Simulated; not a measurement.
**The 1T-PtSe2 bilayer (AA) between two gates**

How do the bands of the 1T-PtSe2 bilayer (AA) follow a displacement field between two gates?

Method: plane-wave DFT, PBE-D3(BJ), built-in PAW, in the first sound run; inputs show where later runs differ.

Most raw output is cut from this account.

## (1) The structure

The cell holds 6 atoms: 4 Se and 2 Pt. Cell: a = 3.750 Å, b = 3.750 Å, c = 46.235 Å, α = 90.0°, β = 90.0°, γ = 120.0°. Regions: layer 1: 1T-PtSe2, 3 atoms (2 Se and 1 Pt); layer 2: 1T-PtSe2, 3 atoms (2 Se and 1 Pt). Vacuum lies along c.

## (2) Relaxing the slab

The starting cell is a guess, so the in-plane lattice and the atoms are relaxed first, with the slab cut off from its images along the normal.

input.yaml reads:

```yaml
crystal:
  lattice:
    - [3.75, 0.0, 0.0]
    - [-1.875, 3.2475952642, 0.0]
    - [0.0, 0.0, 46.23543559]
  atoms:
    - { symbol: Se, position: [0.6666666667, 0.3333333333, 0.4174287482] }
    - { symbol: Pt, position: [0.0, 0.0, 0.4419523389] }
    - { symbol: Se, position: [0.3333333333, 0.6666666667, 0.4664759295] }
    - { symbol: Se, position: [0.6666666667, 0.3333333333, 0.5335240705] }
    - { symbol: Pt, position: [0.0, 0.0, 0.5580476611] }
    - { symbol: Se, position: [0.3333333333, 0.6666666667, 0.5825712518] }
  periodic: [true, true, false]
kpoints:
  mp_grid: { grid: [12, 12, 1] }
hamiltonian:
  xc: pbe
  dispersion: d3bj
scf:
  occupations: { method: fermi_dirac, width: 0.05 }
  convergence: { dr2_threshold: 1.0e-09 }
relax:
  f_tol: 0.004
  max_steps: 90
  cell: {}
output:
  write_potential: true
  write_density: true
  volumetric_format: npy
```

Launch:

```sh
dft run input.yaml --threads 4 --pin off --max-ram 8192MiB --backend cpu --events-out ev --progress --plain --runs-dir out
```

It took 2.6 min on 4 threads of AMD EPYC (Zen 3), shared host; peak memory 1.4 GiB; 8.7 min of CPU time.

Relaxation path:

```csv
step,energy less that of the first step (eV),largest force component (eV/Å),volume (Å³)
1,0.0000,2.1601,563.08
2,-0.6920,0.2299,566.12
3,-0.7473,0.1899,556.24
4,-0.7507,0.0477,558.30
5,-0.7512,0.0149,558.50
6,-0.7512,0.0020,558.59
7*,-0.7510,0.0020,558.59
```

Relaxation steps marked * repeat the geometry before them on a plane-wave basis chosen anew for their cell, so energy and pressure can jump there.

Forces are held to the 12 operations that the run works with; a distortion that breaks them can't arise in this run.

| cell as run | before | after | change |
| --- | --- | --- | --- |
| a (Å) | 3.750 | 3.735 | -0.4 % |
| b (Å) | 3.750 | 3.735 | -0.4 % |

The atoms that moved most (Å, along periodic axes as changes of fractional coordinates times the final cell, across vacuum about the mean position):

```
atom     dx     dy      dz  length
 Se3  0.000  0.000   0.369   0.369
 Se4  0.000  0.000  -0.369   0.369
 Pt5  0.000  0.000  -0.214   0.214
 Pt2  0.000  0.000   0.214   0.214
 Se1  0.000  0.000   0.027   0.027
 Se6  0.000  0.000  -0.027   0.027
```

Final coordinates:

```xyz
6
Lattice="3.7350 0.0000 0.0000 -1.8675 3.2346 0.0000 0.0000 0.0000 46.2354" Properties=species:S:1:pos:R:3
Se    1.8675    1.0782   19.3271
Pt    0.0000    0.0000   20.6482
Se    0.0000    2.1564   21.9367
Se    1.8675    1.0782   24.2987
Pt    0.0000    0.0000   25.5872
Se    0.0000    2.1564   26.9084
```

This step gave:

* energy at zero smearing: -46926.9258 eV

The lattice constant a goes from 3.750 to 3.735 Å.

## (3) Gated layer, displacement field 0, start network

The slab is cut off from its images along the normal. Two sheets of opposite charge stand for the gates, so the stack stays neutral in a displacement field; barriers ahead of the sheets keep electrons from leaking to them. The uncharged case sets the zero.

The cell differs from the one that the last finished run ended in (c 46.235 → 45.181 Å).

input.yaml reads:

```yaml
crystal:
  lattice:
    - [3.7350412279, 0.0, 0.0]
    - [-1.867520614, 3.2346405876, 0.0]
    - [0.0, 0.0, 45.1812800682]
  atoms:
    - { symbol: Se, position: [0.6666666667, 0.3333333333, 0.4161015352] }
    - { symbol: Pt, position: [0.0, 0.0, 0.4453421892] }
    - { symbol: Se, position: [0.3333333333, 0.6666666667, 0.4738605344] }
    - { symbol: Se, position: [0.6666666667, 0.3333333333, 0.5261394656] }
    - { symbol: Pt, position: [0.0, 0.0, 0.5546578108] }
    - { symbol: Se, position: [0.3333333333, 0.6666666667, 0.5838984648] }
  periodic: [true, true, false]
  symmetry: { detect: true }
kpoints:
  mp_grid: { grid: [24, 24, 1] }
  band_path:
    path: [[0, 0, 0], [0.5, 0, 0], [0.33333333, 0.33333333, 0], [0, 0, 0]]
    npoints: 16
hamiltonian:
  xc: pbe
  dispersion: d3bj
scf:
  occupations: { method: fermi_dirac, width: 0.02585 }
  convergence: { dr2_threshold: 1.0e-10 }
output:
  forces: true
  eigenvalues: true
  dos: { projected: true, e_range: [-3, 3], de: 0.01 }
  write_potential: true
  write_density: true
  volumetric_format: npy
  elf: true
external_charges:
  - { charge: 0, barrier: 10, axis: 3, height: 29.881, sigma: 0.25 }
  - { charge: 0, barrier: 10, axis: 3, height: 15.3, sigma: 0.25 }
```

Run time: 3.1 min. Hardware: 4 threads; peak memory 2.1 GiB; 12 min of CPU time.

Numbers from this step:

| Property | Result |
| --- | --- |
| energy at zero smearing | -46926.9200 eV |
| gap along the path | 0.2243 eV |
| smallest direct gap along the path | 0.8001 eV |
| gap, the smaller of path and mesh | 0.2243 eV |
| potential beyond the upper barrier and gate, less the barrier, from the Fermi level | 4.630 eV |

Running mean over a fixed 2.7 Å (it still follows the layers) of the planar mean; beyond a gate it holds the 10 eV model barrier. The electron's electrostatic potential energy less the Fermi level by z:

z (Å), electron's electrostatic potential energy less the Fermi level (eV) and a bar from the least value:
```
        4       14.6 ##############################
        5       14.6 ##############################
        6       14.6 ##############################
        7       14.6 ##############################
        8       14.6 ##############################
        9       14.6 ##############################
       10       14.6 ##############################
       11       14.6 ##############################
       12       14.6 ##############################
       13       14.6 ##############################
       14       14.2 #############################
       15       10.7 #########################
       16        7.0 ####################
       17        3.4 ###############
       18        0.1 ###########
       19       -5.7 ####
       20       -8.5 
       21       -7.1 ##
       22       -2.5 ########
       23       -2.1 ########
       24       -6.3 ###
       25       -8.6 
       26       -6.7 ##
       27       -0.8 ##########
       28        2.9 ###############
       29        6.2 ###################
       30       10.1 ########################
       31       13.7 #############################
       32       14.6 ##############################
       33       14.6 ##############################
       34       14.6 ##############################
       35       14.6 ##############################
       36       14.6 ##############################
       37       14.6 ##############################
       38       14.6 ##############################
       39       14.6 ##############################
       40       14.6 ##############################
       41       14.6 ##############################
```

The density of states has structure finer than the step of the table below, so its rows give means over 0.2 eV, whole bins alone (the curve runs from -3 to 2.11 eV). Peaks (eV: height): -2.35: 11.4, -2.01: 11.7, -1.86: 11.1, -1.45: 8.62, -1.36: 8.57, 1.15: 8.83, 1.57: 9.03.

Density of states against energy, zero at the Fermi level of the run, which the smearing sets inside the gap; means over each step:

energy (eV), density of states (states/eV a cell) and a bar:
```
     -2.8        3.7 #################
     -2.6        4.2 ###################
     -2.4        6.4 #############################
     -2.2        4.4 ####################
     -2.0        6.5 ##############################
     -1.8        5.3 ########################
     -1.6        5.5 #########################
     -1.4        5.7 ##########################
     -1.2        4.0 ##################
     -1.0        2.3 ##########
     -0.8        1.4 #######
     -0.6        0.6 ###
     -0.4        0.4 ##
     -0.2        0.8 ####
      0.0        0.0 
      0.2        2.4 ###########
      0.4        4.2 ###################
      0.6        2.5 ############
      0.8        4.5 #####################
      1.0        4.5 ####################
      1.2        5.9 ###########################
      1.4        5.5 #########################
      1.6        6.1 ############################
      1.8        3.2 ###############
      2.0        1.0 ####
```

Projected DOS per atom over height of the atomic layer and energy from the Fermi level. Layers: Se Pt Se Se Pt Se from below.

Ten even steps from '0' (0.02 states/eV) to '9' (1.28 states/eV), each cell a mean:
```
111111
435534
769967
658856
656656
655556
332233
663366
110011
000000
000000
000000
201102
514415
624426
958859
756657
887788
665566
796697
464464
464464
```
Columns: height of the atomic layer (Å) from 18.8 to 26.4 (not evenly spaced); rows upwards: energy from the Fermi level (eV) from -2.98 to 2.07.

The electronic bands at the labelled points (eV, zero at the Fermi level of the run, which the smearing sets inside the gap):

| point | band 47 | band 48 | band 49 | band 50 | band 51 | band 52 | band 53 | band 54 |
| --- | --- | --- | --- | --- | --- | --- | --- | --- |
| Γ | -1.36 | -1.04 | -1.04 | -0.39 | 1.55 | 1.55 | 2.08 | 2.08 |
| halfway | -1.72 | -1.47 | -1.34 | -0.86 | 0.11 | 1.08 | 1.24 | 1.78 |
| M | -3.02 | -2.87 | -2.75 | -1.81 | 0.96 | 1.17 | 1.54 | 1.99 |
| halfway | -2.68 | -2.36 | -2.06 | -1.67 | 0.64 | 0.81 | 1.12 | 1.75 |
| K | -2.32 | -2.32 | -1.88 | -1.88 | 0.31 | 0.31 | 1.46 | 1.46 |
| halfway | -1.73 | -1.58 | -1.51 | -0.84 | 0.45 | 0.76 | 0.79 | 1.66 |
| Γ | -1.36 | -1.04 | -1.04 | -0.39 | 1.55 | 1.55 | 2.08 | 2.08 |

ELF in the ca plane at fractional y = 0.000, with atoms of Pt within 0.2 Å of it. It is the smooth field of the valence electrons, not physical close to the nuclei.

Ten even steps from '0' (0.00) to '9' (0.68), each cell a mean:
```
00000000000000000001358999742100024699985320
00000000000000000012345786443100134468754321
00000000000000001345654444565311356544445665
00000000000000024688885334688622588743357888
00000000000000136899986324788733688742258999
00000000000000125899986324788632688742358999
00000000000000012567775334677421467643346776
00000000000000000123444565444200244446644443
00000000000000000002346998542100123579974321
00000000000000000001359999842100024799996420
```
Columns run along c (16.0 Å, from fractional 0.25 to 0.61 of the cell), rows up along a (3.7 Å). Atoms in or near the plane, at fractional coordinates: Pt at (0.45, 0.00), Pt at (0.55, 0.00).

Valence density in the ca plane at fractional y = 0.000, with atoms of Pt within 0.2 Å of it. It is the smooth field of the valence electrons, not physical close to the nuclei.

Ten steps, logarithmic in the rise over the least value, from '0' (0 e/Å³) to '9' (11 e/Å³), each cell a mean:
```
00000000000000000001247998631000013589974210
00000000000000000001235776421100012467753210
00000000000000000011223444322111122334432211
00000000000000000012222222222211122222222221
00000000000000000112332222232211223222222322
00000000000000000112222222232211223222222221
00000000000000000012223333322111122233332221
00000000000000000001234565321100112356643211
00000000000000000001236897531000012578874210
00000000000000000001248999631000013689985210
```
Columns run along c (16.0 Å, from fractional 0.25 to 0.61 of the cell), rows up along a (3.7 Å). Atoms in or near the plane, at fractional coordinates: Pt at (0.45, 0.00), Pt at (0.55, 0.00).

Electrostatic potential energy in the ca plane at fractional y = 0.000, with atoms of Pt within 0.2 Å of it. With pseudopotentials it is smooth inside the atoms' cores, unlike the true potential.

Values in eV, 6 rows by 16 columns, each cell a mean:
```
 10  10  10   9   1   0  -1  -6 -58 -39  -2  -1  -8 -61 -35  -2
 10  10  10   9   1   0  -1  -5 -15 -10  -3  -2  -5 -16  -9  -3
 10  10  10   9   1   0  -2  -8  -4  -6  -7  -4  -8  -4  -6  -6
 10  10  10   9   1   0  -2  -7  -5  -6  -6  -3  -7  -5  -6  -5
 10  10  10   9   1   0  -1  -4 -28 -18  -3  -2  -5 -29 -16  -2
 10  10  10   9   1   0  -1  -7 -65 -45  -2  -1  -9 -67 -41  -2
```
Columns run along c (16.0 Å, from fractional 0.25 to 0.61 of the cell; values clipped at the 3rd and 97th percentile), rows up along a (3.7 Å). Atoms in or near the plane, at fractional coordinates: Pt at (0.45, 0.00), Pt at (0.55, 0.00).

The gap, the smaller of path and mesh, is 0.224 eV.

## (4) Gated layer, displacement field 0.905 V/nm

input.yaml, as its differences from that of step 3:

```diff
@@ -28,3 +28,2 @@
   eigenvalues: true
-  dos: { projected: true, e_range: [-3, 3], de: 0.01 }
   write_potential: true
@@ -32,5 +31,6 @@
   volumetric_format: npy
-  elf: true
 external_charges:
   - { charge: 0, barrier: 10, axis: 3, height: 29.881, sigma: 0.25 }
+  - { charge: -0.006041, axis: 3, height: 31.381, sigma: 0.5 }
   - { charge: 0, barrier: 10, axis: 3, height: 15.3, sigma: 0.25 }
+  - { charge: 0.006041, axis: 3, height: 13.8, sigma: 0.5 }
```

Elapsed: 3.5 min, on 4 threads; peak memory 1.9 GiB; 13 min of CPU time.

This step gave:

* energy at zero smearing: -46926.9180 eV
* gap along the path: 0.2242 eV
* smallest direct gap along the path: 0.8000 eV
* gap, the smaller of path and mesh: 0.2242 eV
* potential beyond the upper barrier and gate, less the barrier, from the Fermi level: 4.991 eV

The electronic bands at the labelled points (eV, zero at the Fermi level of the run, which the smearing sets inside the gap):

```csv
point,band 47,band 48,band 49,band 50,band 51,band 52,band 53,band 54
Γ,-1.36,-1.04,-1.04,-0.39,1.55,1.55,2.08,2.08
halfway,-1.72,-1.47,-1.34,-0.86,0.11,1.08,1.24,1.78
M,-3.02,-2.87,-2.75,-1.81,0.96,1.17,1.54,1.99
halfway,-2.68,-2.36,-2.06,-1.67,0.64,0.81,1.12,1.75
K,-2.32,-2.32,-1.88,-1.87,0.30,0.31,1.46,1.46
halfway,-1.73,-1.58,-1.50,-0.84,0.45,0.76,0.79,1.66
Γ,-1.36,-1.04,-1.04,-0.39,1.55,1.55,2.08,2.08
```

The gap, the smaller of path and mesh, is 0.224 eV.

## (5) Gated layer, displacement field 1.81 V/nm

input.yaml, as its differences from that of step 4:

```diff
@@ -33,4 +33,4 @@
   - { charge: 0, barrier: 10, axis: 3, height: 29.881, sigma: 0.25 }
-  - { charge: -0.006041, axis: 3, height: 31.381, sigma: 0.5 }
+  - { charge: -0.012082, axis: 3, height: 31.381, sigma: 0.5 }
   - { charge: 0, barrier: 10, axis: 3, height: 15.3, sigma: 0.25 }
-  - { charge: 0.006041, axis: 3, height: 13.8, sigma: 0.5 }
+  - { charge: 0.012082, axis: 3, height: 13.8, sigma: 0.5 }
```

It took 3.5 min on 4 threads; peak memory 1.9 GiB.

The gap, the smaller of path and mesh, is 0.224 eV.

## (6) Gated layer, displacement field 2.71 V/nm

input.yaml, as its differences from that of step 5:

```diff
@@ -33,4 +33,4 @@
   - { charge: 0, barrier: 10, axis: 3, height: 29.881, sigma: 0.25 }
-  - { charge: -0.012082, axis: 3, height: 31.381, sigma: 0.5 }
+  - { charge: -0.018122, axis: 3, height: 31.381, sigma: 0.5 }
   - { charge: 0, barrier: 10, axis: 3, height: 15.3, sigma: 0.25 }
-  - { charge: 0.012082, axis: 3, height: 13.8, sigma: 0.5 }
+  - { charge: 0.018122, axis: 3, height: 13.8, sigma: 0.5 }
```

The job ended after 3.4 min (4 threads; peak memory 1.9 GiB).

The gap, the smaller of path and mesh, is 0.224 eV.

## (7) Gated layer, displacement field 3.62 V/nm

input.yaml, as its differences from that of step 6:

```diff
@@ -28,2 +28,3 @@
   eigenvalues: true
+  dos: { projected: true, e_range: [-3, 3], de: 0.01 }
   write_potential: true
@@ -31,6 +32,7 @@
   volumetric_format: npy
+  elf: true
 external_charges:
   - { charge: 0, barrier: 10, axis: 3, height: 29.881, sigma: 0.25 }
-  - { charge: -0.018122, axis: 3, height: 31.381, sigma: 0.5 }
+  - { charge: -0.024163, axis: 3, height: 31.381, sigma: 0.5 }
   - { charge: 0, barrier: 10, axis: 3, height: 15.3, sigma: 0.25 }
-  - { charge: 0.018122, axis: 3, height: 13.8, sigma: 0.5 }
+  - { charge: 0.024163, axis: 3, height: 13.8, sigma: 0.5 }
```

Run time: 3.6 min. Hardware: 4 threads; peak memory 2.1 GiB.

The gap, the smaller of path and mesh, is 0.223 eV.

## (8) Gated layer, displacement field -1.81 V/nm

input.yaml, as its differences from that of step 7:

```diff
@@ -35,4 +35,4 @@
   - { charge: 0, barrier: 10, axis: 3, height: 29.881, sigma: 0.25 }
-  - { charge: -0.024163, axis: 3, height: 31.381, sigma: 0.5 }
+  - { charge: 0.012082, axis: 3, height: 31.381, sigma: 0.5 }
   - { charge: 0, barrier: 10, axis: 3, height: 15.3, sigma: 0.25 }
-  - { charge: 0.024163, axis: 3, height: 13.8, sigma: 0.5 }
+  - { charge: -0.012082, axis: 3, height: 13.8, sigma: 0.5 }
```

Elapsed: 3.5 min, on 4 threads; peak memory 2.1 GiB; 13 min of CPU time.

The gap, the smaller of path and mesh, is 0.224 eV.

## (9) The series together

This step: plane-wave DFT, PBE-D3(BJ), built-in PAW; response to a displacement field between two gates.

The potential behind each gate is read from every run and counted from the uncharged case.

This step gave:

```yaml
electrostatic_distance_between_the_gates: 7.982 Å
geometric_distance_between_the_gates: 17.58 Å
```

[end of part 1 of 2]

[Logs are printed without paths, hosts, clocks, repeated set-up lines and the standing remarks that a program may print on its own settings, such as how far it seeks lower states.]

[Hosts, paths, dates, database ids (printed as entryN), source tags and the programs' standing remarks are cut or masked in the printed files.]

[Maps of the electrostatic potential energy from the program leave out the sawtooth potential of an applied field or a dipole correction, so their vacuum need not be flat; planar profiles and work functions include it.]

[The density of states shown here was stored with 400 of the rows of the run's finer table, so its peaks can read low, often by over a quarter, or be missed, and its means over a window can be off by a tenth or more.]
